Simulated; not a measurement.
Computed results, one entry a study.

```
! title: Ru(0001) + 1 layer Ir(111) / 4.0 Å vacuum / Ru(0001) under bias
! method: plane-wave DFT, PBE, PAW files; density and current solved under bias between two reservoirs (Landauer), atoms on ideal sites; PAW set soft_1 (and 1 further level or step)
! program: unnamed code
! settings of one run: cutoff 420 eV, 8×8×1 k-mesh, Fermi-Dirac occupations, smearing width 0.1 eV, lead face Ru(0001), overlayer Ir(111), overlayer layers 1, gap 4 A, plane to plane, PAW set soft 1
! cost: 1 run, 29 min in all on 4 threads of Arm Neoverse V1, shared host (the runs of this entry)
! notes: The program’s warnings: xc potential rough in thin density. On every other k-point the current differs by up to 6.1 % (at -1 V), a sign, though no proof, that the mesh serves. Spin-orbit coupling is left out, which matters for Ir.
! conductance at 0 V: 3.1e14 S/m²
! current density at -1 V: -2.59e14 A/m²
! current density at -0.5 V: -1.45e14 A/m²
! current density at 0.5 V: 1.47e14 A/m²
! current density at 1 V: 2.49e14 A/m²
! voltage drop at 1 V: 0.805 V
CELL_PARAMETERS angstrom
2.70580 0.00000 0.00000
-1.35290 2.34329 0.00000
0.00000 0.00000 67.28715
ATOMIC_POSITIONS crystal
Ru 0.33333 0.66667 0.10403
Ru 0.66667 0.33333 0.13585
Ru 0.33333 0.66667 0.16767
Ru 0.66667 0.33333 0.19949
Ru 0.33333 0.66667 0.23130
Ru 0.66667 0.33333 0.26312
Ru 0.33333 0.66667 0.29494
Ru 0.66667 0.33333 0.32676
Ru 0.33333 0.66667 0.35858
Ru 0.66667 0.33333 0.39039
Ru 0.33333 0.66667 0.42221
Ru 0.66667 0.33333 0.45403
Ir 0.00000 0.00000 0.48652
Ru 0.33333 0.66667 0.54597
Ru 0.66667 0.33333 0.57779
Ru 0.33333 0.66667 0.60961
Ru 0.66667 0.33333 0.64142
Ru 0.33333 0.66667 0.67324
Ru 0.66667 0.33333 0.70506
Ru 0.33333 0.66667 0.73688
Ru 0.66667 0.33333 0.76870
Ru 0.33333 0.66667 0.80051
Ru 0.66667 0.33333 0.83233
Ru 0.33333 0.66667 0.86415
Ru 0.66667 0.33333 0.89597
```

[Logs are printed without paths, hosts, clocks, repeated set-up lines and the standing remarks that a program may print on its own settings, such as how far it seeks lower states.]

[Hosts, paths, dates, database ids (printed as entryN), source tags and the programs' standing remarks are cut or masked in the printed files.]
